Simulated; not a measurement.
## Dielectric response of Al2O3 (0001) films

Wanted: ε of corundum Al2O3 (0001) by finite fields on slabs, and the band edges against the vacuum where run.

Calculated with an electronic-structure code; plane-wave DFT, PBE, built-in PAW.

Most raw output is cut from this account.

## 1. Set-up

The cell holds 15 atoms: 6 Al and 9 O. Cell: a = 4.759 Å, b = 4.759 Å, c = 24.010 Å, α = 90.0°, β = 90.0°, γ = 120.0°. It derives from Al2O3 (corundum Al2O3). Vacuum lies along c.

## 2. Relaxing the slab, 15 atoms, units 3

The structure is relaxed first, because levels and dipoles at a surface follow the positions of the outer atoms.

File input.yaml:

```yaml
crystal:
  lattice:
    - [4.759, 0.0, 0.0]
    - [-2.3795, 4.1214149, 0.0]
    - [0.0, 0.0, 24.01004]
  atoms:
    - { symbol: Al, position: [0.66666667, 0.33333333, 0.3748431906] }
    - { symbol: O, position: [0.306, 0.0, 0.409829388] }
    - { symbol: O, position: [0.0, 0.306, 0.409829388] }
    - { symbol: O, position: [0.694, 0.694, 0.409829388] }
    - { symbol: Al, position: [0.33333333, 0.66666667, 0.4448155855] }
    - { symbol: Al, position: [0.0, 0.0, 0.4650138026] }
    - { symbol: O, position: [0.02733333, 0.66666667, 0.5] }
    - { symbol: O, position: [0.33333333, 0.36066667, 0.5] }
    - { symbol: O, position: [0.63933333, 0.97266667, 0.5] }
    - { symbol: Al, position: [0.66666667, 0.33333333, 0.5349861974] }
    - { symbol: Al, position: [0.33333333, 0.66666667, 0.5551844145] }
    - { symbol: O, position: [0.97266667, 0.33333333, 0.590170612] }
    - { symbol: O, position: [0.66666667, 0.63933333, 0.590170612] }
    - { symbol: O, position: [0.36066667, 0.02733333, 0.590170612] }
    - { symbol: Al, position: [0.0, 0.0, 0.6251568094] }
kpoints:
  mp_grid: { grid: [6, 6, 1] }
hamiltonian:
  xc: pbe
scf:
  occupations: { method: fixed }
  convergence: { dr2_threshold: 1.0e-09 }
efield:
  axis: 3
  dipole_correction: true
  ramp_position: 0.97
  ramp_width: 0.06
relax:
  f_tol: 0.003
  max_steps: 100
output:
  eigenvalues: true
  write_potential: true
  write_density: true
  volumetric_format: npy
```

The run is started by

```bash
$ dft run input.yaml --threads 4 --pin off --max-ram 6144MiB --backend cpu --events-out ev --progress --plain --runs-dir out
```

Elapsed: 47 s, on 4 threads of Arm Neoverse V2, shared host; peak memory 0.85 GiB.

The steps of the relaxation:

```csv
step,energy less that of the first step (eV),largest force component (eV/Å)
1,0.0000,6.4301
2,-2.4725,4.3846
3,-4.0297,1.6616
4,-4.5458,0.6344
5,-4.6651,0.1094
6,-4.6740,0.1022
7,-4.6745,0.0091
8,-4.6745,0.0037
9,-4.6745,0.0004
```

Forces are held to the 3 operations that the run works with; a distortion that breaks them can't arise in this run.

The atoms that moved most (Å):

```csv
atom,dx,dy,dz,length
Al15,0.000,0.000,-0.754,0.754
Al1,0.000,0.000,0.754,0.754
Al6,0.000,0.000,-0.219,0.219
Al10,0.000,0.000,0.219,0.219
O13,-0.088,0.002,0.022,0.091
O12,0.046,0.075,0.022,0.091
O14,0.043,-0.077,0.022,0.091
O2,0.046,-0.075,-0.022,0.091
```

This step gave:

| Property | Result |
| --- | --- |
| gap on the k-mesh | 4.748 eV |
| dipole along the normal | -3.73e-6 e·Å |
| ionisation energy, upper face | 6.592 eV |
| electron affinity, upper face | 1.843 eV |

Running mean over 2.165 Å of the planar mean; the ramp of the sawtooth is left out. Electron's electrostatic potential energy less the highest filled level against z:

```csv
z (Å),electron's electrostatic potential energy less the highest filled level (eV)
3.0,6.59
3.5,6.59
4.0,6.59
4.5,6.59
5.0,6.59
5.5,6.59
6.0,6.59
6.5,6.59
7.0,6.57
7.5,6.50
8.0,6.13
8.5,4.33
9.0,0.917
9.5,-2.07
10.0,-4.01
10.5,-4.93
11.0,-4.60
11.5,-3.77
12.0,-3.43
12.5,-3.75
13.0,-4.59
13.5,-4.94
14.0,-4.04
14.5,-2.11
15.0,0.845
15.5,4.27
16.0,6.11
16.5,6.50
17.0,6.57
17.5,6.59
18.0,6.59
18.5,6.59
19.0,6.59
19.5,6.59
20.0,6.59
20.5,6.59
21.0,6.59
```

The relaxation took 9 steps and lowered the energy by 4.7 eV; the largest force on the free atoms ends at 3.9e-4 eV/Å.

The gap is 4.75 eV, with the valence edge 6.59 eV and the conduction edge 1.84 eV under the upper vacuum level.

## 3. Single point, 15 atoms, units 3, field 0.05 V/Å

A sawtooth potential applies the field, turning back in the middle of the vacuum. With the dipole correction the typed value is the field outside the slab. The induced dipole is small, so the SCF threshold is tight.

File input.yaml:

```yaml
crystal:
  lattice:
    - [4.759000002, 0.0, 0.0]
    - [-2.379500001, 4.1214148983, 0.0]
    - [0.0, 0.0, 24.01004]
  atoms:
    - { symbol: Al, position: [0.6666666667, 0.3333333333, 0.4062468734] }
    - { symbol: O, position: [0.3064294346, -0.0183089764, 0.4089224233] }
    - { symbol: O, position: [0.0183089764, 0.3247384111, 0.4089224233] }
    - { symbol: O, position: [0.6752615889, 0.6935705654, 0.4089224233] }
    - { symbol: Al, position: [0.3333333333, 0.6666666667, 0.4461986839] }
    - { symbol: Al, position: [0.0, 0.0, 0.4559083062] }
    - { symbol: O, position: [0.0161965652, 0.666666666, 0.5000000244] }
    - { symbol: O, position: [0.333333334, 0.3495298992, 0.5000000244] }
    - { symbol: O, position: [0.6504701008, 0.9838034348, 0.5000000244] }
    - { symbol: Al, position: [0.6666666667, 0.3333333333, 0.5440916643] }
    - { symbol: Al, position: [0.3333333333, 0.6666666667, 0.5538012852] }
    - { symbol: O, position: [0.9914050876, 0.351642342, 0.5910775931] }
    - { symbol: O, position: [0.648357658, 0.6397627456, 0.5910775931] }
    - { symbol: O, position: [0.3602372544, 0.0085949124, 0.5910775931] }
    - { symbol: Al, position: [0.0, 0.0, 0.5937530645] }
kpoints:
  mp_grid: { grid: [6, 6, 1] }
hamiltonian:
  xc: pbe
scf:
  occupations: { method: fixed }
  convergence: { dr2_threshold: 1.0e-10 }
efield:
  axis: 3
  dipole_correction: true
  ramp_position: 0.97
  ramp_width: 0.06
  amplitude: 0.05
output:
  write_potential: true
  write_density: true
  volumetric_format: npy
```

Elapsed: 7.1 s, on 4 threads; peak memory 0.8 GiB.

Numbers from this step:

* gap on the k-mesh: 4.741 eV
* dipole along the normal: 0.02750 e·Å

The dipole is 0.0275 e·Å, and the gap on the mesh 4.741 eV.

## 4. Single point, 15 atoms, units 3, field -0.05 V/Å

input.yaml, as its differences from that of step 3:

```diff
@@ -33,3 +33,3 @@
   ramp_width: 0.06
-  amplitude: 0.05
+  amplitude: -0.05
 output:
```

Elapsed: 6.5 s, on 4 threads; peak memory 0.81 GiB; 24 s of CPU time.

The dipole is -0.0275 e·Å, and the gap on the mesh 4.741 eV.

## 5. Response with the atoms held, 15 atoms, units 3

This step: plane-wave DFT, PBE, built-in PAW; response to a field along the normal, atoms held.

The two fields give this film's response with the atoms held: the electronic part.

This step gave:

| Item | Value |
| --- | --- |
| equivalent conductor thickness p/(ε₀AE) | 5.075 Å |
| distance between the outer atoms | 4.502 Å |
| thickness | 6.495 Å |

Local field over the applied field, running mean. From the potentials at -0.05 and 0.05 V/Å; running mean over 2.165 Å, taken twice. Local field over applied field against z:

z (Å), local field over applied field and a bar from the least value:
```
      5.0      1.000 ##############################
      5.5      0.998 ##############################
      6.0      0.995 ##############################
      6.5      0.984 #############################
      7.0      0.954 ############################
      7.5      0.892 ##########################
      8.0      0.791 ######################
      8.5      0.657 ################
      9.0      0.516 ##########
      9.5      0.397 #####
     10.0      0.316 ##
     10.5      0.276 #
     11.0      0.264 
     11.5      0.262 
     12.0      0.262 
     12.5      0.262 
     13.0      0.264 
     13.5      0.275 #
     14.0      0.315 ##
     14.5      0.395 #####
     15.0      0.513 ##########
     15.5      0.654 ################
     16.0      0.789 #####################
     16.5      0.890 ##########################
     17.0      0.953 ############################
     17.5      0.983 #############################
     18.0      0.994 ##############################
     18.5      0.998 ##############################
     19.0      1.000 ##############################
```

The induced electron density oscillates, so the rows of the table below give means over windows of 0.5 Å about each position, cut where the curve ends. Its maxima inside the range that stand out by 2 % of the span (Å: e/Å³ per V/Å): 9.04: 0.00387, 9.93: 0.00117, 11.41: 0.00251, 12.15: 5.0e-4, 13.49: 0.00277, 14.38: 1.7e-4. Its minima: 9.63: -1.7e-4, 10.52: -0.00277, 11.86: -5.1e-4, 12.60: -0.00251, 14.08: -0.00117, 14.97: -0.00387.

Electrons, planar mean, per unit field. Table of induced electron density by z; means over each step:

z (Å), induced electron density (e/Å³ per V/Å) and a bar from the least value:
```
      5.0    0.00000 ###############
      5.5    0.00000 ###############
      6.0    0.00001 ###############
      6.5    0.00004 ###############
      7.0    0.00013 ################
      7.5    0.00040 #################
      8.0    0.00110 ####################
      8.5    0.00255 ##########################
      9.0    0.00360 ##############################
      9.5    0.00102 ###################
     10.0    0.00026 ################
     10.5   -0.00223 ######
     11.0    0.00056 #################
     11.5    0.00167 ######################
     12.0   -0.00001 ###############
     12.5   -0.00163 ########
     13.0   -0.00064 ############
     13.5    0.00223 ########################
     14.0   -0.00022 ##############
     14.5   -0.00097 ###########
     15.0   -0.00358 
     15.5   -0.00259 ####
     16.0   -0.00112 ##########
     16.5   -0.00041 #############
     17.0   -0.00013 ##############
     17.5   -0.00004 ###############
     18.0   -0.00001 ###############
     18.5    0.00000 ###############
     19.0    0.00000 ###############
```

By hand: between -0.05 and 0.05 V/Å the dipole changes by 0.05501 e·Å, a slope of 0.5501 e·Å²/V. A perfect conductor of thickness t has p = ε₀AEt, so t = 180.95 × 0.5501 / 19.614 = 5.07 Å (e/ε₀ = 180.95 V·Å, A in Å²).

The induced dipole is that of a conductor 5.07 Å thick.

## 6. Field on, atoms free, 15 atoms, field 0.05 V/Å

This step: plane-wave DFT, PBE, built-in PAW.

Now the atoms may follow the field. A weak field makes forces of meV/Å to tens of meV/Å, so the force tolerance is set well below the usual one.

input.yaml, as its differences from that of step 4:

```diff
@@ -33,3 +33,6 @@
   ramp_width: 0.06
-  amplitude: -0.05
+  amplitude: 0.05
+relax:
+  f_tol: 0.0006
+  max_steps: 70
 output:
```

It took 24 s on 4 threads; peak memory 0.79 GiB; 87 s of CPU time.

Relaxation path:

```csv
step,energy less that of the first step (eV),largest force component (eV/Å)
1,0.0000,0.0423
2,-0.0003,0.0201
3,-0.0004,0.0137
4,-0.0004,0.0099
5,-0.0004,0.0016
6,-0.0004,0.0007
7,-0.0004,0.0007
8,-0.0004,0.0002
```

Forces are held to the 3 operations that the run works with; a distortion that breaks them can't arise in this run.

The relaxed structure:

```xyz
15
Lattice="4.7590 0.0000 0.0000 -2.3795 4.1214 0.0000 0.0000 0.0000 24.0100" Properties=species:S:1:pos:R:3
Al    2.3795    1.3738    9.7631
O     1.5014   -0.0756    9.8172
O    -0.6852    1.3380    9.8172
O     1.5633    2.8590    9.8172
Al    0.0000    2.7476   10.7110
Al    0.0000    0.0000   10.9459
O    -1.5093    2.7462   12.0030
O     0.7558    1.4412   12.0030
O     0.7534    4.0554   12.0030
Al    2.3795    1.3738   13.0632
Al    0.0000    2.7476   13.2946
O     3.8819    1.4491   14.1907
O     1.5631    2.6372   14.1907
O     1.6935    0.0351   14.1907
Al    0.0000    0.0000   14.2648
```

Numbers from this step:

```
gap on the k-mesh       : 4.749 eV
dipole along the normal : 0.04492 e·Å
```

The relaxation took 8 steps and lowered the energy by 4.4e-4 eV; the largest force on the free atoms ends at 1.5e-4 eV/Å.

The dipole is 0.0449 e·Å, and the gap on the mesh 4.749 eV.

## 7. Relaxing in the field, 15 atoms, field -0.05 V/Å

The opposite sign, again from the field-free geometry; the difference of the two cancels what relaxes without a field.

input.yaml, as its differences from that of step 6:

```diff
@@ -33,3 +33,3 @@
   ramp_width: 0.06
-  amplitude: 0.05
+  amplitude: -0.05
 relax:
```

Wall time 24 s (4 threads); peak memory 0.78 GiB; 87 s of CPU time.

Relaxation path:

```csv
step,energy less that of the first step (eV),largest force component (eV/Å)
1,0.0000,0.0423
2,-0.0003,0.0201
3,-0.0004,0.0137
4,-0.0004,0.0099
5,-0.0004,0.0016
6,-0.0004,0.0007
7,-0.0004,0.0007
8,-0.0004,0.0002
```

Forces are held to the 3 operations that the run works with; a distortion that breaks them can't arise in this run.

The relaxation took 8 steps and lowered the energy by 4.4e-4 eV; the largest force on the free atoms ends at 1.5e-4 eV/Å.

The dipole is -0.0449 e·Å, and the gap on the mesh 4.749 eV.

## 8. Response with the atoms relaxed, 15 atoms, units 3

This step: plane-wave DFT, PBE, built-in PAW; response to a field along the normal, atoms relaxed.

The two relaxed runs give the static response.

Numbers from this step:

```yaml
equivalent_conductor_thickness_p_eps_0ae: 8.287 Å
```

Local field over the applied field, running mean. From the potentials at -0.05 and 0.05 V/Å; running mean over 2.165 Å, taken twice. The local field over applied field by z:

```csv
z (Å),local field over applied field
5.0,1.000
5.5,1.000
6.0,0.999
6.5,1.000
7.0,0.988
7.5,0.834
8.0,0.606
8.5,0.284
9.0,-0.0935
9.5,-0.312
10.0,-0.333
10.5,-0.205
11.0,0.0328
11.5,0.252
12.0,0.335
12.5,0.256
13.0,0.0375
13.5,-0.201
14.0,-0.332
14.5,-0.313
15.0,-0.101
15.5,0.276
16.0,0.601
16.5,0.829
17.0,0.987
17.5,1.000
18.0,0.999
18.5,1.000
19.0,1.000
```

The induced dipole is that of a conductor 8.29 Å thick.

## 9. Relaxing the slab, 20 atoms, units 4

This step: plane-wave DFT, PBE, built-in PAW.

System of this step: Al2O3 (0001), 4 units. The cell holds 20 atoms: 8 Al and 12 O. Cell: a = 4.759 Å, b = 4.759 Å, c = 26.175 Å, α = 90.0°, β = 90.0°, γ = 120.0°. It derives from Al2O3 (corundum Al2O3). Vacuum lies along c.

The next thickness, treated alike, so that differences show the interior and the faces cancel.

File input.yaml:

```yaml
crystal:
  lattice:
    - [4.759, 0.0, 0.0]
    - [-2.3795, 4.1214149, 0.0]
    - [0.0, 0.0, 26.17504]
  atoms:
    - { symbol: Al, position: [0.66666667, 0.33333333, 0.3438390161] }
    - { symbol: O, position: [0.306, 0.0, 0.3759314217] }
    - { symbol: O, position: [0.0, 0.306, 0.3759314217] }
    - { symbol: O, position: [0.694, 0.694, 0.3759314217] }
    - { symbol: Al, position: [0.33333333, 0.66666667, 0.4080238273] }
    - { symbol: Al, position: [0.0, 0.0, 0.4265514016] }
    - { symbol: O, position: [0.02733333, 0.66666667, 0.4586438072] }
    - { symbol: O, position: [0.33333333, 0.36066667, 0.4586438072] }
    - { symbol: O, position: [0.63933333, 0.97266667, 0.4586438072] }
    - { symbol: Al, position: [0.66666667, 0.33333333, 0.4907362128] }
    - { symbol: Al, position: [0.33333333, 0.66666667, 0.5092637872] }
    - { symbol: O, position: [0.97266667, 0.33333333, 0.5413561928] }
    - { symbol: O, position: [0.66666667, 0.63933333, 0.5413561928] }
    - { symbol: O, position: [0.36066667, 0.02733333, 0.5413561928] }
    - { symbol: Al, position: [0.0, 0.0, 0.5734485984] }
    - { symbol: Al, position: [0.66666667, 0.33333333, 0.5919761727] }
    - { symbol: O, position: [0.694, 0.0, 0.6240685783] }
    - { symbol: O, position: [0.0, 0.694, 0.6240685783] }
    - { symbol: O, position: [0.306, 0.306, 0.6240685783] }
    - { symbol: Al, position: [0.33333333, 0.66666667, 0.6561609839] }
kpoints:
  mp_grid: { grid: [6, 6, 1] }
hamiltonian:
  xc: pbe
scf:
  occupations: { method: fixed }
  convergence: { dr2_threshold: 1.0e-09 }
efield:
  axis: 3
  dipole_correction: true
  ramp_position: 0.97
  ramp_width: 0.06
relax:
  f_tol: 0.003
  max_steps: 100
output:
  eigenvalues: true
  write_potential: true
  write_density: true
  volumetric_format: npy
  elf: true
```

It took 82 s on 4 threads; peak memory 1.1 GiB; 5.1 min of CPU time.

Step by step:

```csv
step,energy less that of the first step (eV),largest force component (eV/Å)
1,0.0000,6.4620
2,-2.5428,4.2671
3,-4.0398,1.4721
4,-4.4264,0.5371
5,-4.4767,0.5377
6,-4.4696,0.4440
7,-4.5024,0.0342
8,-4.5026,0.0150
9,-4.5026,0.0043
10,-4.5026,0.0004
```

Relaxation step 6 was tried and not accepted.

Forces are held to the 3 operations that the run works with; a distortion that breaks them can't arise in this run.

The atoms that moved most (Å):

```csv
atom,dx,dy,dz,length
Al1,0.000,0.000,0.662,0.662
Al20,0.000,0.000,-0.662,0.662
Al15,0.000,0.000,0.207,0.207
Al6,0.000,0.000,-0.207,0.207
O2,0.041,-0.070,-0.050,0.095
O3,0.040,0.071,-0.050,0.095
O4,-0.081,-0.001,-0.050,0.095
O18,-0.040,-0.071,0.050,0.095
```

The relaxation took 10 steps and lowered the energy by 4.5 eV; the largest force on the free atoms ends at 3.5e-4 eV/Å.

The gap is 4.60 eV, with the valence edge 6.33 eV and the conduction edge 1.74 eV under the upper vacuum level.

## 10. Single point, 20 atoms, units 4, field 0.05 V/Å

File input.yaml:

```yaml
crystal:
  lattice:
    - [4.759000002, 0.0, 0.0]
    - [-2.379500001, 4.1214148983, 0.0]
    - [0.0, 0.0, 26.17504]
  atoms:
    - { symbol: Al, position: [0.6666666667, 0.3333333333, 0.3691487397] }
    - { symbol: O, position: [0.3062223034, -0.0168911222, 0.3740170249] }
    - { symbol: O, position: [0.0168911222, 0.3231134256, 0.3740170249] }
    - { symbol: O, position: [0.6768865744, 0.6937776966, 0.3740170249] }
    - { symbol: Al, position: [0.3333333333, 0.6666666667, 0.40801875] }
    - { symbol: Al, position: [0.0, 0.0, 0.4186462734] }
    - { symbol: O, position: [0.0206075289, 0.6649748967, 0.4574106335] }
    - { symbol: O, position: [0.3350251033, 0.3556326322, 0.4574106335] }
    - { symbol: O, position: [0.6443673678, 0.9793924711, 0.4574106335] }
    - { symbol: Al, position: [0.6666666667, 0.3333333333, 0.4920738648] }
    - { symbol: Al, position: [0.3333333333, 0.6666666667, 0.5079261356] }
    - { symbol: O, position: [0.9793924711, 0.3350251035, 0.5425893663] }
    - { symbol: O, position: [0.6649748965, 0.6443673675, 0.5425893663] }
    - { symbol: O, position: [0.3556326325, 0.0206075289, 0.5425893663] }
    - { symbol: Al, position: [0.0, 0.0, 0.5813537269] }
    - { symbol: Al, position: [0.6666666667, 0.3333333333, 0.5919812503] }
    - { symbol: O, position: [0.6937776972, 0.0168911224, 0.625982975] }
    - { symbol: O, position: [-0.0168911224, 0.6768865748, 0.625982975] }
    - { symbol: O, position: [0.3231134252, 0.3062223028, 0.625982975] }
    - { symbol: Al, position: [0.3333333333, 0.6666666667, 0.6308512606] }
kpoints:
  mp_grid: { grid: [6, 6, 1] }
hamiltonian:
  xc: pbe
scf:
  occupations: { method: fixed }
  convergence: { dr2_threshold: 1.0e-10 }
efield:
  axis: 3
  dipole_correction: true
  ramp_position: 0.97
  ramp_width: 0.06
  amplitude: 0.05
output:
  write_potential: true
  write_density: true
  volumetric_format: npy
```

Wall time 10 s (4 threads); peak memory 1 GiB; 39 s of CPU time.

The dipole is 0.0363 e·Å, and the gap on the mesh 4.561 eV.

## 11. Single point, 20 atoms, units 4, field -0.05 V/Å

input.yaml, as its differences from that of step 10:

```diff
@@ -38,3 +38,3 @@
   ramp_width: 0.06
-  amplitude: 0.05
+  amplitude: -0.05
 output:
```

It took 10 s on 4 threads; peak memory 1 GiB.

The dipole is -0.0363 e·Å, and the gap on the mesh 4.561 eV.

## 12. Response with the atoms held, 20 atoms, units 4

This step: plane-wave DFT, PBE, built-in PAW; response to a field along the normal, atoms held.

Local field over the applied field, running mean. From the potentials at -0.05 and 0.05 V/Å; running mean over 2.165 Å, taken twice. The local field over applied field by z:

```csv
z (Å),local field over applied field
5,0.999
6,0.993
7,0.947
8,0.771
9,0.493
10,0.306
11,0.270
12,0.286
13,0.298
14,0.289
15,0.272
16,0.290
17,0.449
18,0.726
19,0.927
20,0.990
21,0.999
```

The induced dipole is that of a conductor 6.70 Å thick.

(Continued in part 2 of 2.)

[Logs are printed without paths, hosts, clocks, repeated set-up lines and the standing remarks that a program may print on its own settings, such as how far it seeks lower states.]

[Hosts, paths, dates, database ids (printed as entryN), source tags and the programs' standing remarks are cut or masked in the printed files.]

[Maps of the electrostatic potential energy from the program leave out the sawtooth potential of an applied field or a dipole correction, so their vacuum need not be flat; planar profiles and work functions include it.]
